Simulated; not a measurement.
# Phonons of TiO2 (Anatase, I4_1/amd) against volume, part 2 of 4

Aim: how do the optical modes of TiO2 (Anatase, I4_1/amd) move with volume?

DFT LDA, scalar-relativistic, plane waves, PAW; PAW set soft_1.

So far: Set-up; Relaxation.

## 3. Tight relaxation

Phonons need small forces and stress, so the relaxation is finished with tight tolerances on 12×12×12 k points.

input.yaml

```yaml
crystal:
  lattice:
    - [-1.8699298094, 1.8699298094, 4.7292465528]
    - [1.8699298094, -1.8699298094, 4.7292465528]
    - [1.8699298094, 1.8699298094, -4.7292465528]
  atoms:
    - { symbol: O, position: [0.2079444874, 0.2079444874, 0.0] }
    - { symbol: O, position: [0.9579444874, 0.4579444874, 0.5] }
    - { symbol: O, position: [0.5420555126, 0.0420555126, 0.5] }
    - { symbol: O, position: [0.7920555126, 0.7920555126, 0.0] }
    - { symbol: Ti, position: [0.0, 0.0, 0.0] }
    - { symbol: Ti, position: [0.75, 0.25, 0.5] }
kpoints:
  mp_grid: { grid: [12, 12, 12] }
hamiltonian:
  xc: lda
  pseudopotentials: { kind: paw, paw: { folder: soft_1 }, xc_functional: pbe }
scf:
  occupations: { method: fixed }
output:
  forces: true
  stress: true
  eigenvalues: true
  write_density: true
  write_potential: true
  elf: true
  volumetric_format: npy
relax:
  adjacent_minimum: "off"
  f_tol: 0.001
  max_steps: 60
  cell: { stress_tol: 0.01 }
```

On the command line:

```console
$ dft run input.yaml --threads 4 --pin off --max-ram 16384MiB --backend cpu --events-out ev --progress --plain --runs-dir out
```

Numbers of over 12 decimals in the logs are rounded to 6 here.

What it wrote:

```text
[...]
Crystal: 6 atoms, lattice volume = 66.146 Å³
Basis set: ecut = 420 eV, 1283 PW (Γ)
Bands: 30, of which v1, the nominal top of the filled ones, is band 24 counted from 1 (23 counted from 0)
Symmetry: 16 space group operations
[...]
k-points: 163 of 1728
[...]
- [-1.8699298094, 1.8699298094, 4.7292465528]
    - [1.8699298094, -1.8699298094, 4.7292465528]
    - [1.8699298094, 1.8699298094, -4.7292465528]
  atoms:
    - { symbol: O, position: [0.207944, 0.207944, 0.0] }
    - { symbol: O, position: [0.957944, 0.4579444874, 0.5] }
    - { symbol: O, position: [0.542056, 0.042056, 0.500000] }
    - { symbol: O, position: [0.792056, 0.792056, 0.0] }
    - { symbol: Ti, position: [0.0, 0.0, 0.0] }
    - { symbol: Ti, position: [0.75, 0.25, 0.5] }
[key lines of the parts left out:]
SCF converged after 5 iterations
Free energy (F): -7130.487312 eV
Fermi energy:    7.275716 eV
P = ⅓ Tr σ = -0.0048 GPa (-0.048 kbar)
```

The job ended after 8.2 s (4 threads of Intel Xeon Platinum 8375C at 2.90GHz (Ice Lake), shared host; peak memory 0.69 GiB; 32 s of CPU time).

Little changed from the start: no atom moved by 0.005 Å and no cell edge by 0.1 %.

This step gave:

```yaml
pressure: -0.004840 GPa
gap_on_the_k_mesh: 2.094 eV
```

ELF in the ac plane of the conventional cell at fractional y = 0.000, with atoms of O and Ti within 0.2 Å of it. It is the smooth field of the valence electrons, not physical close to the nuclei.

Ten even steps from '0' (0.01) to '9' (0.80), each cell a mean:
```
88637975895378
65227987895135
44213788763134
99841234311589
58952578742797
79944887873698
99624898872389
65201466531135
10013455532101
00158999997300
00269975898510
00169987998400
00036999985200
00002456531000
00000011100000
32100000000022
87630000001468
99973000014899
58985100026997
78985100026998
88752000013688
43210123210124
87512578741268
79834999983488
```
Columns run along a (3.7 Å), rows up along c (9.5 Å), edges of the conventional cell, whose origin can differ from the input's. Atoms in or near the plane, at fractional coordinates: O at (0.00, 0.21), O at (0.50, 0.96), O at (0.50, 0.54), O at (0.00, 0.79), Ti at (0.00, 0.00), Ti at (0.50, 0.75).

Electrostatic potential energy in the ac plane of the conventional cell at fractional y = 0.000, with atoms of O and Ti within 0.2 Å of it. With pseudopotentials it is smooth inside the atoms' cores, unlike the true potential.

Ten even steps from '0' (-36 eV) to '9' (15 eV), each cell a mean:
```
00256200146410
23577310157642
67888755688877
24788655578863
01475210136620
01563000014631
67874100025886
99986422357899
99998776788999
99999632479999
99998200148999
99998310159999
99999876799999
99999999999999
99999999999999
99999999999999
99999999999999
34899999999964
01489999999820
01599999999831
56899999999975
55789999998865
01368999987521
00147643476300
```
Columns run along a (3.7 Å; values clipped at the 3rd and 97th percentile), rows up along c (9.5 Å), edges of the conventional cell, whose origin can differ from the input's. Atoms in or near the plane, at fractional coordinates: O at (0.00, 0.21), O at (0.50, 0.96), O at (0.50, 0.54), O at (0.00, 0.79), Ti at (0.00, 0.00), Ti at (0.50, 0.75).

Valence density in the ac plane of the conventional cell at fractional y = 0.000, with atoms of O and Ti within 0.2 Å of it. It is the smooth field of the valence electrons, not physical close to the nuclei.

Ten even steps from '_' (0 e/Å³) to '@' (11 e/Å³), each cell a mean:
```
%%++::__..::++**==..__..--**
::..______::==++--..______..
____________......__________
::::____________________..::
**==..____..--==--..____::++
++--..__..==%%@@##--____::==
..________--**%%**::______..
____________..::..__________
____________________________
__________..::::::__________
__________::++**==..________
__________::==++--..________
____________....____________
____________________________
____________________________
____________________________
____________________________
::..____________________..::
**==..__________________::++
++--..__________________::==
....______________________..
____________________________
==--..__________________..--
@@##--____..::::..____..==%%
```
Columns run along a (3.7 Å), rows up along c (9.5 Å), edges of the conventional cell, whose origin can differ from the input's. Atoms in or near the plane, at fractional coordinates: O at (0.00, 0.21), O at (0.50, 0.96), O at (0.50, 0.54), O at (0.00, 0.79), Ti at (0.00, 0.00), Ti at (0.50, 0.75).

The largest force component left is 0.020 meV/Å and the pressure is -0.005 GPa, within the tolerances set. The cell now holds 11.02 Å³/atom.

## 4. Zone-centre response at rest

The modes at rest are the reference of the series, and the response to a field gives the dielectric tensor and the Born charges.

Changes to input.yaml since step 3:

```diff
@@ -20,13 +20,7 @@
 output:
-  forces: true
-  stress: true
   eigenvalues: true
-  write_density: true
-  write_potential: true
-  elf: true
-  volumetric_format: npy
-relax:
-  adjacent_minimum: "off"
-  f_tol: 0.001
-  max_steps: 60
-  cell: { stress_tol: 0.01 }
+phonons:
+  method: dfpt
+  dielectric: true
+  rigid_motions: translations
+  raman: true
```

What it wrote:

```text
[...]
Crystal: 6 atoms, lattice volume = 66.146 Å³
Basis set: ecut = 420 eV, 1283 PW (Γ), exchange–correlation on 80×80×80 points (8 copies of the dense FFT grid, shifted against one another)
Bands: 30, of which v1, the nominal top of the filled ones, is band 24 counted from 1 (23 counted from 0)
Symmetry: 16 space group operations
k-points: 868 of 1728 (irreducible under 1 space group operation, time reversal used)
[...]
SCF iter   1: F=—  HF=-7131.065452 eV  |F-HF|=—  |Δ(HF+E_count)|=         —  Δρ=5.65e-2  dr2=2.29e0  ethr=3.10e-3  ⟨swp⟩=3.9  Hψ=86164  notcnv=0  defer=1516
[...]
SCF iter  10: F=-7130.487313 eV  HF=-7130.487313 eV  |F-HF|=6.37e-12  |Δ(HF+E_count)|=   1.45e-9  Δρ=2.50e-7  dr2=1.82e-11  ethr=1.00e-12  ⟨swp⟩=10.5  Hψ=169110  notcnv=0
SCF 1 converged in 10 iterations: F = -7130.487313 eV  dr2 = 1.82e-11
[...]
NSCF: frozen V_eff on 3 k-points
DFPT response loops at Γ: preconditioner auto → Resta (q_TF=auto, 2.586 Å⁻¹)  ε∞=5.4 (no band partly filled); β = 1.00, the filter's whole step (`scf.mixing.beta` (0.50) is not read by the response loops at its default; to damp them type it under 1.00, their step now; it binds the ground state too); Broyden in place of MSR1
── the response to a field inside a basis, on 12×12×12 k-points: an SCF that follows is theirs, and a resumed run solves both again ──
Bands: 25, of which v1, the nominal top of the filled ones, is band 24 counted from 1 (23 counted from 0)
k-points: 159 of 1728
[...]
Eigensolver: Dense (159 Hₖ)
SCF iter   1: F=—  HF=-7130.476308 eV  |F-HF|=—  |Δ(HF+E_count)|=         —  Δρ=3.88e-4  dr2=2.18e-5  ethr=1.00e-1
[...]
SCF iter   6: F=-7130.476301 eV  HF=-7130.476301 eV  |F-HF|=5.46e-12  |Δ(HF+E_count)|=  9.77e-10  Δρ=1.66e-7  dr2=6.51e-12  ethr=3.86e-12
SCF 1 converged in 6 iterations: F = -7130.476301 eV  dr2 = 6.51e-12
[...]
SCF converged after 10 iterations
Free energy (F): -7130.487313 eV
[...]
Internal energy: -7130.487313 eV  (E = F + TS)
E sigma→0 (E₀):  -7130.487313 eV
Fermi energy:    7.275716 eV
[...]
--- Band table (eV; the first three rows and the last of 868) ---
  k-point 0: bands = [... 20 lower, 6.5145, 6.5145, 6.7725, 6.7725, 9.3695, 10.1675, 11.3960, 11.3960, ... 2 higher]
  k-point 1: bands = [... 20 lower, 6.3699, 6.3942, 6.5025, 6.8827, 9.7119, 10.2174, 11.0718, 11.2561, ... 2 higher]
  k-point 2: bands = [... 20 lower, 5.9389, 6.0675, 6.6050, 7.0132, 10.2670, 10.3964, 10.6244, 11.0731, ... 2 higher]
  k-point 867: bands = [... 20 lower, 5.9904, 5.9904, 7.1651, 7.1651, 9.7533, 9.7533, 11.1585, 11.1585, ... 2 higher]
--- Phonons (Γ-DFPT): 5 representative perturbations + reference, on 868 of 1728 k-points (Σ response iterations 17) ---
  k mesh reduced under 1 symmetry operation, with k and −k counted as one. Each operation leaves every solved perturbation unchanged. A smaller set is not considered because the run solves the response to a homogeneous field
  ASR residual: 3.198e-5 → 0.000e0 eV/Å²; symmetrization residual: 1.607e-5 eV/Å²
  ASR residual per site (eV/Å²): 3.20e-5 3.20e-5 3.20e-5 3.20e-5 9.77e-6 9.77e-6
  Γ frequencies (cm⁻¹): 0.00 0.00 0.00 150.14 150.14 164.25 164.25 240.43 240.43 348.23 384.10 442.36 442.36 503.19 528.23 551.53 638.22 638.22
  ε∞ (high-frequency dielectric tensor):
        6.874142     0.000000     0.000000
        0.000000     6.874142     0.000000
        0.000000     0.000000     6.271047
  ε⁰ (static dielectric tensor: ions relaxed, cell fixed):
       52.890478    -0.000000     0.000000
       -0.000000    52.890478    -0.000000
        0.000000    -0.000000    27.243008
  ε⁰ − ε∞ (ionic part):
       46.016336    -0.000000     0.000000
       -0.000000    46.016336    -0.000000
        0.000000    -0.000000    20.971961
  softest optical mode at Γ: 150.14 cm⁻¹; the repairs (sum rule, projections) moved no ω² at Γ by more than (2.34 cm⁻¹)²
  Born effective charges Z* (e; rows j = field, columns β = displacement):
    site 0:
        -1.12737   -0.00000    0.00000
        -0.00000   -5.43366   -0.00000
         0.00000    0.00000   -2.86278
    site 1:
        -5.43366    0.00000   -0.00000
         0.00000   -1.12737    0.00000
        -0.00000   -0.00000   -2.86278
    site 2:
        -1.12737   -0.00000   -0.00000
         0.00000   -5.43366   -0.00000
         0.00000   -0.00000   -2.86278
    site 3:
        -5.43366    0.00000    0.00000
         0.00000   -1.12737    0.00000
        -0.00000    0.00000   -2.86278
    site 4:
         6.56103   -0.00000   -0.00000
         0.00000    6.56103    0.00000
        -0.00000   -0.00000    5.72555
    site 5:
         6.56103   -0.00000   -0.00000
        -0.00000    6.56103   -0.00000
        -0.00000    0.00000    5.72555
  Z* charge neutrality: 4.943e-3 e pre-enforcement
  solved inside a basis spanned on kpoints, on 12×12×12 k-points: ε∞ is read to err by 2.0e-2, Z* by 2.2e-2 e (field_mesh: kpoints solves on kpoints); Z* is corrected for what the basis lacks
  Raman tensors (in the event stream and the table raman_tensors.tsv): an entry may err by 7.9e-2 Å², one of the second-order susceptibility by 1.9e-19 pm/V (basis, points and sum rule); their sum over the sites missed zero by 7.105e-15 Å² ahead of its enforcement
  optical modes at Γ without the LO–TO term, one row a degenerate level:
      ω (cm⁻¹)  modes    IR ((D/Å)²/amu)  static Raman (Å⁴/amu)  depolarisation
        150.14      2             0.0000               630.6430           0.750
        164.25      2             0.0000                 6.2928           0.750
        240.43      2           124.8941                 0.0000               —
        348.23      1            78.8724                 0.0000               —
        384.10      1             0.0000               277.8006           0.750
        442.36      2           135.7275                 0.0000               —
        503.19      1             0.0000               134.2401           0.750
        528.23      1             0.0000               416.7650           0.193
        551.53      1             0.0000                 0.0000               —
        638.22      2             0.0000              1470.4868           0.750
  optical modes at Γ + LO–TO along q̂ = [1.0000, 0.0000, 0.0000]:
      ω (cm⁻¹)  modes    IR ((D/Å)²/amu)  static Raman (Å⁴/amu)  depolarisation
        150.14      2             0.0000               630.6430           0.750
        164.25      2             0.0000                 6.2928           0.750
        240.43      1            62.4470                 0.0000               —
        341.00      1             1.5658                 0.0000               —
        348.23      1            78.8724                 0.0000               —
        384.10      1             0.0000               277.8006           0.750
        442.36      1            67.8638                 0.0000               —
        503.19      1             0.0000               134.2401           0.750
        528.23      1             0.0000               416.7650           0.193
        551.53      1             0.0000                 0.0000               —
        638.22      2             0.0000              1470.4868           0.750
        865.13      1           128.7450                 0.0000               —
  optical modes at Γ + LO–TO along q̂ = [0.0000, 1.0000, 0.0000]:
      ω (cm⁻¹)  modes    IR ((D/Å)²/amu)  static Raman (Å⁴/amu)  depolarisation
        150.14      2             0.0000               630.6430           0.750
        164.25      2             0.0000                 6.2928           0.750
        240.43      1            62.4470                 0.0000               —
        341.00      1             1.5658                 0.0000               —
        348.23      1            78.8724                 0.0000               —
        384.10      1             0.0000               277.8006           0.750
        442.36      1            67.8638                 0.0000               —
        503.19      1             0.0000               134.2401           0.750
        528.23      1             0.0000               416.7650           0.193
        551.53      1             0.0000                 0.0000               —
        638.22      2             0.0000              1470.4868           0.750
        865.13      1           128.7450                 0.0000               —
  optical modes at Γ + LO–TO along q̂ = [0.0000, 0.0000, 1.0000]:
      ω (cm⁻¹)  modes    IR ((D/Å)²/amu)  static Raman (Å⁴/amu)  depolarisation
        150.14      2             0.0000               630.6430           0.750
        164.25      2             0.0000                 6.2928           0.750
        240.43      2           124.8941                 0.0000               —
        384.10      1             0.0000               277.8006           0.750
        442.36      2           135.7275                 0.0000               —
        503.19      1             0.0000               134.2401           0.750
        528.23      1             0.0000               416.7650           0.193
        551.53      1             0.0000                 0.0000               —
        638.22      2             0.0000              1470.4868           0.750
        725.82      1            78.8724                 0.0000               —
```

Run time: 11 min. Hardware: 4 threads; peak memory 7.1 GiB; 43 min of CPU time.

Numbers from this step:

| Property | Result |
| --- | --- |
| sum-rule residual before enforcement | 3.20e-5 eV/Å² |
| miss of the charge sum rule | 0.004943 e |
| estimated error of the dielectric tensor | 0.01975 |
| estimated error of the Born charges | 0.02190 e |
| point group | 4/mmm |
| highest optical mode at the zone centre (no LO-TO term) | 638.2 cm⁻¹ |
| lowest optical zone-centre mode | 150.1 cm⁻¹ |
| mean high-frequency dielectric constant | 6.673 |
| largest Born charge (third of the trace) | 6.283 e |
| mean static dielectric constant | 44.34 |
| top of the zone-centre spectrum with the field | 865.1 cm⁻¹ |

Without the LO-TO term. Patterns of degenerate modes are one choice out of their space. Modes at Γ, with each element's share of the kinetic energy:

| mode | frequency (cm⁻¹) | symmetry | O % | Ti % |
| --- | --- | --- | --- | --- |
| 1 | 0.0 | acoustic | 40 | 60 |
| 2 | 0.0 | acoustic | 40 | 60 |
| 3 | 0.0 | acoustic | 40 | 60 |
| 4 | 150.1 | Eg | 5 | 95 |
| 5 | 150.1 | Eg | 5 | 95 |
| 6 | 164.2 | Eg | 96 | 4 |
| 7 | 164.2 | Eg | 96 | 4 |
| 8 | 240.4 | Eu | 64 | 36 |
| 9 | 240.4 | Eu | 64 | 36 |
| 10 | 348.2 | A2u | 60 | 40 |
| 11 | 384.1 | B1g | 0 | 100 |
| 12 | 442.4 | Eu | 96 | 4 |
| 13 | 442.4 | Eu | 96 | 4 |
| 14 | 503.2 | B1g | 100 | 0 |
| 15 | 528.2 | A1g | 100 | 0 |
| 16 | 551.5 | B2u | 100 | 0 |
| 17 | 638.2 | Eg | 99 | 1 |
| 18 | 638.2 | Eg | 99 | 1 |

Displacements in mode 5 (150.1 cm⁻¹), the largest set to 1:
```
O1  -0.05  0.09  0.00
O2  -0.01  0.37  0.00
O3   0.05 -0.09  0.00
O4   0.01 -0.37  0.00
Ti5 -0.13 -1.00  0.00
Ti6  0.13  1.00  0.00
```

Displacements in mode 12 (442.4 cm⁻¹), the largest set to 1:
```
O1   0.00  1.00  0.00
O2   0.00 -0.57  0.00
O3   0.00  1.00  0.00
O4   0.00 -0.57  0.00
Ti5  0.00 -0.14  0.00
Ti6  0.00 -0.14  0.00
```

Optical modes at the zone centre, without and with the macroscopic field of the longitudinal modes; each column is sorted by frequency, so a row need not hold one and the same mode. Modes with and without the field, by row:

| rank among optical modes | no field (cm⁻¹) | q along (1, 0, 0) (cm⁻¹) | q along (0, 0, 1) (cm⁻¹) |
| --- | --- | --- | --- |
| 1 | 150.1 | 150.1 | 150.1 |
| 2 | 150.1 | 150.1 | 150.1 |
| 3 | 164.2 | 164.2 | 164.2 |
| 4 | 164.2 | 164.2 | 164.2 |
| 5 | 240.4 | 240.4 | 240.4 |
| 6 | 240.4 | 341 | 240.4 |
| 7 | 348.2 | 348.2 | 384.1 |
| 8 | 384.1 | 384.1 | 442.4 |
| 9 | 442.4 | 442.4 | 442.4 |
| 10 | 442.4 | 503.2 | 503.2 |
| 11 | 503.2 | 528.2 | 528.2 |
| 12 | 528.2 | 551.5 | 551.5 |
| 13 | 551.5 | 638.2 | 638.2 |
| 14 | 638.2 | 638.2 | 638.2 |
| 15 | 638.2 | 865.1 | 725.8 |

Born charge (rows field, columns displacement) (e), principal values of the symmetric part by kind of site:

| atom | atoms with these values | low | middle | high | mean |
| --- | --- | --- | --- | --- | --- |
| O1 | 4 | -5.43 | -2.86 | -1.13 | -3.14 |
| Ti5 | 2 | 5.73 | 6.56 | 6.56 | 6.28 |

In full for Ti5:

```
6.56 0.00 0.00
0.00 6.56 0.00
0.00 0.00 5.73
```

High-frequency dielectric tensor:

```
6.87 0.00 0.00
0.00 6.87 0.00
0.00 0.00 6.27
```

Static dielectric tensor (ions relaxed, fixed cell):

```
52.89  0.00  0.00
 0.00 52.89  0.00
 0.00  0.00 27.24
```

Transverse modes. Lines of the infrared spectrum (strongest = 100):

| position (cm⁻¹) | label | relative intensity |
| --- | --- | --- |
| 150 | Eg | 0.0 |
| 164 | Eg | 0.0 |
| 240 | Eu | 92 |
| 348 | A2u | 58 |
| 384 | B1g | 0.0 |
| 442 | Eu | 100 |
| 503 | B1g | 0.0 |
| 528 | A1g | 0.0 |
| 552 | B2u | 0.0 |
| 638 | Eg | 0.0 |

Activity x (w_L - w)^4 (n + 1)/w, 532 nm, 300 K; modes without the macroscopic field alone. Raman lines, with heights relative to the strongest:

| position (cm⁻¹) | label | relative intensity |
| --- | --- | --- |
| 150 | Eg | 100 |
| 164 | Eg | 0.9 |
| 240 | Eu | 0.0 |
| 348 | A2u | 0.0 |
| 384 | B1g | 10 |
| 442 | Eu | 0.0 |
| 503 | B1g | 3.3 |
| 528 | A1g | 10 |
| 552 | B2u | 0.0 |
| 638 | Eg | 27 |

Before it was imposed, the acoustic sum rule was missed by 3.2e-5 eV/Å² and the charge sum rule by 0.0049 e. Small misses are needed for a sound result but don't prove that mesh and cutoff are converged. The lowest optical mode is real, 150 cm⁻¹.

(Part 2 of 4 ends here.)

[Logs are printed without paths, hosts, clocks, repeated set-up lines and the standing remarks that a program may print on its own settings, such as how far it seeks lower states.]

[Hosts, paths, dates, database ids (printed as entryN), source tags and the programs' standing remarks are cut or masked in the printed files.]
